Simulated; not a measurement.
**Ionisation potential and electron affinity of BO (GaSe-type monolayer)**

How far do hybrids and GW move each band edge of BO (GaSe-type monolayer) on an absolute scale?

Method: density functionals and G0W0, plane waves, PAW, Coulomb interaction cut off across the vacuum.

## 1. Set-up

The cell holds 4 atoms: 2 B and 2 O. Cell: a = 2.442 Å, b = 2.442 Å, c = 29.000 Å, α = 90.0°, β = 90.0°, γ = 120.0°. Vacuum lies along c.

The structure was relaxed with PBE. The runs that relaxed it are not among those shown. The Coulomb interaction is cut off across the vacuum.

## 2. PBE, 9×9×1 mesh

Levels along a band path, at the cheap level, show where the edges lie and whether the meshes to come will hold them.

This step: DFT, PBE, plane waves, PAW; PAW set soft_1.

File input.yaml:

```yaml
crystal:
  lattice:
    - [2.442226206, 0.0, 0.0]
    - [-1.221113103, 2.1150299362, 0.0]
    - [0.0, 0.0, 29.0]
  atoms:
    - { symbol: B, position: [0.3333333333, 0.6666666667, 0.5305535553] }
    - { symbol: B, position: [0.3333333333, 0.6666666667, 0.4694464447] }
    - { symbol: O, position: [0.6666666667, 0.3333333333, 0.5503965249] }
    - { symbol: O, position: [0.6666666667, 0.3333333333, 0.4496034751] }
  periodic: [true, true, false]
kpoints:
  mp_grid: { grid: [9, 9, 1] }
  band_path:
    path:
      - [0, 0, 0]
      - [0.5, 0, 0]
      - [0.3333333333333, 0.3333333333333, 0]
      - [0, 0, 0]
    npoints: 10
hamiltonian:
  xc: pbe
  pseudopotentials: { kind: paw, paw: { folder: soft_1 } }
scf:
  occupations: { method: fermi_dirac, width: 0.02 }
  n_extra_bands: 5
output:
  eigenvalues: true
  forces: true
  stress: true
  write_density: true
  write_potential: true
  elf: true
  volumetric_format: npy
```

Launch:

```console
$ dft run input.yaml --threads 4 --pin off --max-ram 17510MiB --backend cpu --events-out ev --progress --plain --runs-dir out
```

Numbers of over 12 decimals in the logs are rounded to 6 here.

The log of the run:

```text
scf.n_extra_bands = 5 over 9 filled bands (N_el = 18.0): the run solves 14 bands
Engine: dft, aarch64-unknown-linux-gnu
Pseudopotentials: kind: paw
Pseudopotential: B, paw, valence charge 3, recommended cutoff 420 eV (normal), soft_1/B.paw
Pseudopotential: O, paw, valence charge 6, recommended cutoff 420 eV (normal), soft_1/O.paw
Functional definition: PBE
  parameter kappa = 0.804
  parameter beta = 0.066725
  exchange = pbe_x(kappa = kappa, mu = beta*pi^2/3)
  correlation = pbe_c(beta = beta)
Crystal: 4 atoms, lattice volume = 149.796 Å³
Basis set: ecut = 420 eV, 2839 PW (Γ), exchange–correlation on 36×36×400 points (8 copies of the dense FFT grid, shifted against one another)
Bands: 14, of which v1, the nominal top of the filled ones, is band 9 counted from 1 (8 counted from 0)
Symmetry: 12 space group operations
Space group: P-6m2 (ITA 187), of the structure as read, at distance tolerance 5.3e-5 Å
k-points: 12 of 81 (time reversal used)
Non-local potential: B, projectors of the file, l = 0: 2, l = 1: 2, l = 2: 1
Non-local potential: O, projectors of the file, l = 0: 2, l = 1: 2, l = 2: 1
PAW form: soft (Blöchl's): semilocal exchange-correlation on the pseudo side does not see the compensation charge
PAW one-centre angular grid: B, 110 points (default); XC on 64 Gauss nodes
PAW one-centre angular grid: O, 110 points (default); XC on 64 Gauss nodes
Initial density: superposition of atomic densities (neutral atoms: chi_scale 0, normalization atom)
Initial wavefunctions: pseudopotential atomic-orbital guess
Functional: x = pbe(κ = 0.804, μ = 0.219515), c = pbe(β = 0.066725)
SCF iter   1: F=—  HF=-1449.938020 eV  |F-HF|=—  |Δ(HF+E_count)|=         —  Δρ=6.28e-2  dr2=4.20e0  ethr=3.10e-3  ⟨swp⟩=11.0  Hψ=1573  notcnv=0
preconditioner: auto → none  [insulator: Δε(μ)=5.422 eV  Ē_g=19.237 eV  σ=0.020 eV  W_gap=1.00  n_scr=16 (ndim 8)  ℏωp=12.9 eV  f_vac=0.774  D(μ)=0.00/eV (n_scr^D=0)  ε∞_Penn≈1.4]
SCF iter   2: F=—  HF=-1448.856135 eV  |F-HF|=—  |Δ(HF+E_count)|=    1.08e0  Δρ=2.81e-2  dr2=7.03e-1  ethr=3.10e-3  ⟨swp⟩=4.3  Hψ=574  notcnv=0  defer=12
SCF iter   3: F=—  HF=-1448.733389 eV  |F-HF|=—  |Δ(HF+E_count)|=   1.23e-1  Δρ=1.15e-2  dr2=1.67e-1  ethr=3.10e-3  ⟨swp⟩=3.3  Hψ=439  notcnv=0  defer=12
SCF iter   4: F=—  HF=-1448.704773 eV  |F-HF|=—  |Δ(HF+E_count)|=   2.86e-2  Δρ=3.92e-3  dr2=1.35e-2  ethr=9.29e-4  ⟨swp⟩=3.5  Hψ=436  notcnv=0  defer=12
SCF iter   5: F=—  HF=-1448.705392 eV  |F-HF|=—  |Δ(HF+E_count)|=   6.19e-4  Δρ=9.34e-4  dr2=4.40e-4  ethr=7.48e-5  ⟨swp⟩=4.0  Hψ=396  notcnv=0  defer=12
SCF iter   6: F=—  HF=-1448.705574 eV  |F-HF|=—  |Δ(HF+E_count)|=   1.82e-4  Δρ=2.06e-4  dr2=4.48e-5  ethr=2.45e-6  ⟨swp⟩=3.0  Hψ=352  notcnv=0  defer=12
SCF iter   7: F=—  HF=-1448.705491 eV  |F-HF|=—  |Δ(HF+E_count)|=   8.31e-5  Δρ=2.16e-5  dr2=3.77e-7  ethr=2.49e-7  ⟨swp⟩=3.3  Hψ=342  notcnv=0  defer=12
SCF iter   8: F=-1448.705491 eV  HF=-1448.705491 eV  |F-HF|=1.88e-9  |Δ(HF+E_count)|=   2.96e-8  Δρ=2.81e-6  dr2=7.10e-9  ethr=5.56e-10  ⟨swp⟩=26.5  Hψ=2205  notcnv=0
SCF 1 converged in 8 iterations: F = -1448.705491 eV  dr2 = 7.10e-9
[...]
NSCF: frozen V_eff on 31 k-points
WARN: The output density's exchange-correlation potential varies sharply where the density is thin. Do not read a vacuum level from v_tot or v_xc, or from such a field of the output density. On a cell that repeats whose density bears no net charge and no dipole along the vacuum's axis use v_es (v_loc + v_h of the components); under efield.dipole_correction with no amplitude use v_es + v_field, which holds any externa [...]
SCF converged after 8 iterations
Free energy (F): -1448.705491 eV
Harris-Foulkes:  -1448.705491 eV  (|F-HF|=1.88e-9)
Internal energy: -1448.705491 eV  (E = F + TS)
E sigma→0 (E₀):  -1448.705491 eV
Fermi energy:    -4.215382 eV
--- Per-component energies (eV) ---
  E_band       = -283.839054
  E_kinetic    = 439.664732
  E_local      = -32944.324183  (includes V_loc(G=0)·N_el)
  E_nonlocal   = 121.114973
  E_hartree    = 16226.230582
  E_xc         = -208.403535
  E_vxc        = -259.519261  (∫ρ·V_xc dr)
  E_paw        = -482.768860  (= ΣΔE_a)
  E_vpaw       = -93.234041  (= ΣTr[D̂ρ^β])
  E_aug_tail   = 0.001592  (compensation charges beyond the density's cutoff)
  E_ewald      = 15399.779208
  E_smearing   = -0.000000  (= −TS)
  E_closure    = -0.000000  (closes the sum)
  Σ components = -1448.705491   (vs F -1448.705491, Δ=0.00e0)
--- Forces (eV/Å), atoms counted from 1 ---
  atom   1  B     -0.00000000     0.00000000    -0.00204803
  atom   2  B     -0.00000000     0.00000000     0.00204803
  atom   3  O      0.00000000    -0.00000000     0.00290919
  atom   4  O      0.00000000    -0.00000000    -0.00290919
  max |Σ_I F_I| component: 5.09e-16 eV/Å
--- 2D stress c σ (N/m, compression-positive) ---
        0.043519       0.000000       0.000000
        0.000000       0.043519       0.000000
        0.000000       0.000000       0.000000
  P = ½ c Tr σ = 0.0435 N/m
--- Band table (eV; the first three rows and the last of 12) ---
  k-point 0: bands = [... 5 lower, -10.1899, -10.0065, -10.0065, -6.9368, -0.5248 (-0.5269°), -0.3581 (-0.3637°), 0.5343, 0.6139, ... 1 higher]
  k-point 1: bands = [... 5 lower, -10.9278, -10.5189, -10.3021, -6.7693, -0.1211 (-0.1231°), -0.0213 (-0.0247°), 0.9509, 0.9596, ... 1 higher]
  k-point 2: bands = [... 5 lower, -11.2570, -11.1847, -10.9754, -6.6631, -0.0061 (-0.0061°), 1.0134 (1.0123°), 1.3501 (1.3434°), 2.1128, ... 1 higher]
  k-point 11: bands = [... 5 lower, -15.4716, -11.1066, -9.8855, -8.1967, -1.6532, 2.9353, 5.0991, 5.8530, ... 1 higher]
  ° read free of the cell's end (the report's vacuum.weakly_bound_levels)
```

The job ended after 2 s (4 threads of Arm Neoverse V2, shared host; peak memory 0.35 GiB; 7.2 s of CPU time).

Numbers from this step:

* filled bands: 9
* gap: 4.789 eV
* valence top at: k = (0.111, 0.111, 0.000)
* conduction bottom at: M
* least direct gap: 5.934 eV
* cell height: 29.00 Å
* thickness between outer atoms: 2.923 Å
* ionisation potential (top face): 6.649 eV
* electron affinity (top face): 1.860 eV

The gap is indirect, with the least direct gap 1.14 eV higher.

Planar mean of the electrostatic potential energy against height above the sheet's middle:

height above the sheet's middle (Å), planar mean of the electrostatic potential energy (eV) and a bar from the least value:
```
     -4.5        0.0 ##############################
     -4.0        0.0 ##############################
     -3.5        0.0 ##############################
     -3.0       -0.2 ##############################
     -2.5       -0.9 #############################
     -2.0       -7.0 #####################
     -1.5      -20.2 ####
     -1.0      -23.4 
     -0.5      -13.1 #############
      0.0       -5.6 #######################
      0.5      -13.1 #############
      1.0      -23.4 
      1.5      -20.2 ####
      2.0       -7.0 #####################
      2.5       -0.9 #############################
      3.0       -0.2 ##############################
      3.5        0.0 ##############################
      4.0        0.0 ##############################
      4.5        0.0 ##############################
```

## 3. r2SCAN, 12×12×1 mesh

r2SCAN sits between gradient functionals and hybrids in what it does to gaps, at little more than semilocal cost.

This step: DFT, r2SCAN, plane waves, PAW; PAW set soft_1.

File input.yaml:

```yaml
crystal:
  lattice:
    - [2.442226206, 0.0, 0.0]
    - [-1.221113103, 2.1150299362, 0.0]
    - [0.0, 0.0, 29.0]
  atoms:
    - { symbol: B, position: [0.3333333333, 0.6666666667, 0.5305535553] }
    - { symbol: B, position: [0.3333333333, 0.6666666667, 0.4694464447] }
    - { symbol: O, position: [0.6666666667, 0.3333333333, 0.5503965249] }
    - { symbol: O, position: [0.6666666667, 0.3333333333, 0.4496034751] }
  periodic: [true, true, false]
kpoints:
  mp_grid: { grid: [12, 12, 1] }
  band_path:
    path:
      - [0.0, 0.0, 0.0]
      - [0.5, 0.0, 0.0]
      - [0.3333333333, 0.3333333333, 0.0]
      - [0.1111111111, 0.1111111111, 0.0]
      - [0.35, 0.0, 0.0]
    npoints: 1
hamiltonian:
  xc: r2scan
  pseudopotentials: { kind: paw, paw: { folder: soft_1 } }
scf:
  occupations: { method: fixed }
  n_extra_bands: 5
output:
  eigenvalues: true
  forces: true
  stress: true
```

The log of the run:

```text
[...]
Crystal: 4 atoms, lattice volume = 149.796 Å³
Basis set: ecut = 500 eV, 3891 PW (Γ), exchange–correlation on 72×72×864 points (64 copies of the dense FFT grid, shifted against one another)
Bands: 14, of which v1, the nominal top of the filled ones, is band 9 counted from 1 (8 counted from 0)
Symmetry: 12 space group operations
[...]
k-points: 19 of 144 (time reversal used)
[...]
SCF iter   1: F=—  HF=-1452.976642 eV  |F-HF|=—  |Δ(HF+E_count)|=         —  Δρ=6.24e-2  dr2=4.18e0  dr2_τ=6.51e-1  ethr=3.10e-3  ⟨swp⟩=6.8  Hψ=1872  notcnv=0  defer=54
[...]
SCF iter   8: F=-1452.501254 eV  HF=-1452.501254 eV  |F-HF|=9.29e-9  |Δ(HF+E_count)|=   6.39e-8  Δρ=3.25e-6  dr2=2.04e-8  dr2_τ=8.72e-10  ethr=5.56e-10  ⟨swp⟩=19.7  Hψ=2708  notcnv=0
SCF 1 converged in 8 iterations: F = -1452.501254 eV  dr2 = 2.04e-8
[...]
NSCF: frozen V_eff on 5 k-points
SCF converged after 8 iterations
Free energy (F): -1452.501254 eV
[...]
Internal energy: -1452.501254 eV  (E = F + TS)
E sigma→0 (E₀):  -1452.501254 eV
Fermi energy:    -6.952517 eV
[...]
--- Forces (eV/Å), atoms counted from 1 ---
  atom   1  B     -0.00000000    -0.00000000     0.19392803
  atom   2  B     -0.00000000     0.00000000    -0.19392803
  atom   3  O      0.00000000    -0.00000000    -0.30970387
  atom   4  O     -0.00000000    -0.00000000     0.30970387
  max |Σ_I F_I| component: 5.15e-16 eV/Å
--- 2D stress c σ (N/m, compression-positive) ---
       -2.665525      -0.000000       0.000000
       -0.000000      -2.665525      -0.000000
        0.000000       0.000000       0.000000
  P = ½ c Tr σ = -2.6655 N/m
--- Band table (eV; the first three rows and the last of 19) ---
  k-point 0: bands = [... 5 lower, -10.5887, -10.3992, -10.3992, -7.2131, -0.1182 (-0.1357°), -0.0052 (-0.0471°), 0.6995, 0.7988, ... 1 higher]
  k-point 1: bands = [... 5 lower, -10.9701, -10.7835, -10.5740, -7.1054, 0.1143 (0.0969°), 0.2043 (0.1699°), 0.9361, 1.0034, ... 1 higher]
  k-point 2: bands = [... 5 lower, -11.9022, -11.2774, -11.0213, -6.9643, 0.7107 (0.7040°), 0.7938 (0.7789°), 1.3370, 1.6230, ... 1 higher]
  k-point 18: bands = [... 5 lower, -15.9675, -11.6252, -10.3829, -8.6070, -1.3907, 3.3853, 5.8373, 6.4796, ... 1 higher]
  ° read free of the cell's end (the report's vacuum.weakly_bound_levels)
```

The job ended after 3.6 s (4 threads; peak memory 0.59 GiB; 13 s of CPU time).

This step gave:

* gap: 5.330 eV
* valence top at: k = (0.111, 0.111, 0.000)
* conduction bottom at: M
* least direct gap: 6.586 eV
* cell height: 29.00 Å
* thickness between outer atoms: 2.923 Å
* ionisation potential (top face): 6.942 eV
* electron affinity (top face): 1.612 eV

The gap stands +0.54 eV against PBE.

## 4. HSE06, 6×6×1 mesh

HSE06 mixes in a quarter of exact exchange at short range. Exchange couples all pairs of k points, which makes a full band path dear, so levels are read on the mesh and at chosen points.

This step: DFT, HSE06, plane waves, PAW; PAW set soft_1.

input.yaml, as its differences from that of step 3:

```diff
@@ -12,3 +12,3 @@
 kpoints:
-  mp_grid: { grid: [12, 12, 1] }
+  mp_grid: { grid: [6, 6, 1] }
   band_path:
@@ -22,3 +22,3 @@
 hamiltonian:
-  xc: r2scan
+  xc: hse06
   pseudopotentials: { kind: paw, paw: { folder: soft_1 } }
@@ -27,5 +27,8 @@
   n_extra_bands: 5
+  convergence: { dr2_threshold: 1.0e-10 }
 output:
   eigenvalues: true
-  forces: true
-  stress: true
+  write_density: true
+  write_potential: true
+  elf: true
+  volumetric_format: npy
```

The log of the run:

```text
[...]
davidson cushion auto → on  (no smearing: the cushion is to keep the highest requested band from converging to the state above it; pin scf.eigensolver.cushion to override)
Crystal: 4 atoms, lattice volume = 149.796 Å³
Basis set: ecut = 420 eV, 2839 PW (Γ)
Bands: 14, of which v1, the nominal top of the filled ones, is band 9 counted from 1 (8 counted from 0)
Symmetry: 12 space group operations
[...]
k-points: 7 of 36 (time reversal used)
[...]
k-point 0: bands = [... 5 lower, -11.4051, -11.2117, -11.2117, -7.9756, -0.3359, -0.2164, 0.5937, 0.6632, ... 1 higher]
  k-point 1: bands = [... 5 lower, -12.9390, -12.1235, -11.8639, -7.7183, 0.5527, 0.5700, 1.4118, 1.5162, ... 1 higher]
  k-point 2: bands = [... 5 lower, -13.3166, -12.9675, -12.1481, -8.1742, -0.5826, 2.5357, 3.3724, 3.5310, ... 1 higher]
  k-point 6: bands = [... 5 lower, -17.0646, -12.6755, -11.3850, -9.2715, -1.2050, 3.8262, 6.1263, 6.6965, ... 1 higher]
  the weakly bound empty levels are not read free of the cell's end (exact_exchange)
[key lines of the parts left out:]
Free energy (F): -1448.705096 eV
Fermi energy:    -7.718333 eV
```

Elapsed: 18 s, on 4 threads; peak memory 1.2 GiB; 63 s of CPU time.

Numbers from this step:

- gap: 6.293 eV
- valence top at: k = (0.111, 0.111, 0.000)
- conduction bottom at: M
- least direct gap: 7.568 eV
- ionisation potential (top face): 7.694 eV
- electron affinity (top face): 1.400 eV

The gap stands +1.50 eV against PBE.

## 5. PBE0, 6×6×1 mesh

PBE0 keeps its quarter of exact exchange at all distances, which suits crystals with ε∞ near 4 best.

This step: DFT, PBE0, plane waves, PAW; PAW set soft_1.

input.yaml, as its differences from that of step 4:

```diff
@@ -22,3 +22,3 @@
 hamiltonian:
-  xc: hse06
+  xc: pbe0
   pseudopotentials: { kind: paw, paw: { folder: soft_1 } }
@@ -27,3 +27,2 @@
   n_extra_bands: 5
-  convergence: { dr2_threshold: 1.0e-10 }
 output:
```

The log of the run:

```text
[...]
Crystal: 4 atoms, lattice volume = 149.796 Å³
Basis set: ecut = 420 eV, 2839 PW (Γ)
Bands: 14, of which v1, the nominal top of the filled ones, is band 9 counted from 1 (8 counted from 0)
Symmetry: 12 space group operations
[...]
k-points: 7 of 36 (time reversal used)
[...]
k-point 0: bands = [... 5 lower, -11.8072, -11.6137, -11.6137, -8.3895, -0.1412, -0.0504, 0.6866, 0.7639, ... 1 higher]
  k-point 1: bands = [... 5 lower, -13.3564, -12.5279, -12.2679, -8.1279, 0.7686, 0.7716, 1.5451, 1.6069, ... 1 higher]
  k-point 2: bands = [... 5 lower, -13.7236, -13.3739, -12.5623, -8.5817, -0.2061, 2.8996, 3.5767, 3.7390, ... 1 higher]
  k-point 6: bands = [... 5 lower, -17.4851, -13.0901, -11.7941, -9.6801, -0.8353, 4.2171, 6.5217, 7.0830, ... 1 higher]
  the weakly bound empty levels are not read free of the cell's end (exact_exchange)
[key lines of the parts left out:]
Free energy (F): -1448.967616 eV
Fermi energy:    -8.127893 eV
```

Wall time 18 s (4 threads); peak memory 1.2 GiB.

Numbers from this step:

| Quantity | Value |
| --- | --- |
| gap | 7.077 eV |
| valence top at | k = (0.111, 0.111, 0.000) |
| conduction bottom at | M |
| least direct gap | 8.248 eV |
| ionisation potential (top face) | 8.102 eV |
| electron affinity (top face) | 1.025 eV |

The gap stands +2.29 eV against PBE.

## 6. G0W0@PBE, 56 bands, 9×9×1 mesh

Now the one-shot GW correction: screening in the RPA, then the self-energy of the levels asked for. This step takes PAW set soft_1 files.

This step: G0W0 on PBE, plane waves, PAW; PAW set soft_1.

File input.yaml:

```yaml
crystal:
  lattice:
    - [2.442226206, 0.0, 0.0]
    - [-1.221113103, 2.1150299362, 0.0]
    - [0.0, 0.0, 29.0]
  atoms:
    - { symbol: B, position: [0.3333333333, 0.6666666667, 0.5305535553] }
    - { symbol: B, position: [0.3333333333, 0.6666666667, 0.4694464447] }
    - { symbol: O, position: [0.6666666667, 0.3333333333, 0.5503965249] }
    - { symbol: O, position: [0.6666666667, 0.3333333333, 0.4496034751] }
  periodic: [true, true, false]
kpoints:
  mp_grid: { grid: [9, 9, 1] }
hamiltonian:
  xc: pbe
  pseudopotentials: { kind: paw, paw: { folder: soft_1 } }
scf:
  occupations: { method: fixed }
gw:
  n_empty_bands: 47
  ecut_chi: 27.0
  qp_bands: [v2, c2]
  qp_kpoints: band_edges
  screening: { model: contour_deformation }
```

The log of the run:

```text
[...]
Crystal: 4 atoms, lattice volume = 149.796 Å³
Basis set: ecut = 420 eV, 2839 PW (Γ)
Bands: 13, of which v1, the nominal top of the filled ones, is band 9 counted from 1 (8 counted from 0)
Symmetry: 12 space group operations
[...]
k-points: 12 of 81 (time reversal used)
[...]
1    11     -0.0182    -1.5504    -1.1520    -3.2286  0.9379     0.5091     0.5079  root
[...]
11     8     -9.8849   -27.2753     4.6599   -20.7789  0.8127   -11.7668   -11.7213  root
    11     9     -8.1959   -18.9210     3.1122   -14.9006  0.8263    -9.1131    -9.1041  root
    11    10     -1.6525    -9.1492    -3.1213   -14.3201  0.8509     0.4324     0.3970  root
    11    11      2.9361    -9.4867    -4.3521   -16.4559  0.7871     5.5044     5.5532  root
[key lines of the parts left out:]
SCF converged after 8 iterations
Free energy (F): -1448.705429 eV
Fermi energy:    -6.648476 eV
```

It took 13 s on 4 threads; peak memory 0.42 GiB.

Numbers from this step:

| Quantity | Value |
| --- | --- |
| bands summed | 56 |
| plane waves in the screening matrix | 25 |
| G0W0 gap on the mesh | 7.817 eV |
| k of the valence top | 0, 0.2222, 0 |
| k of the conduction bottom | 0, 0, 0 |
| starting gap on the mesh | 4.860 eV |
| least direct G0W0 gap on the computed points | 8.195 eV |

The gap on the mesh goes from 4.86 eV to 7.82 eV, a correction of +2.96 eV, though a band edge has moved to another state. The start differs from the 4.79 eV found before because this mesh misses an edge.

[end of part 1 of 2]

[Paths, hosts, dates, memory and timing lines, banners, echoed tables and standing remarks are left out of the program output.]

[Logs are printed without paths, hosts, clocks, repeated set-up lines and the standing remarks that a program may print on its own settings, such as how far it seeks lower states.]

[Runs of the session that timed out or met a known fault of the program may be left out.]

[Cells called generated may have been cut or substituted from an entry of the Crystallography Open Database or the Materials Project.]

[Hosts, paths, dates, database ids (printed as entryN), source tags and the programs' standing remarks are cut or masked in the printed files.]
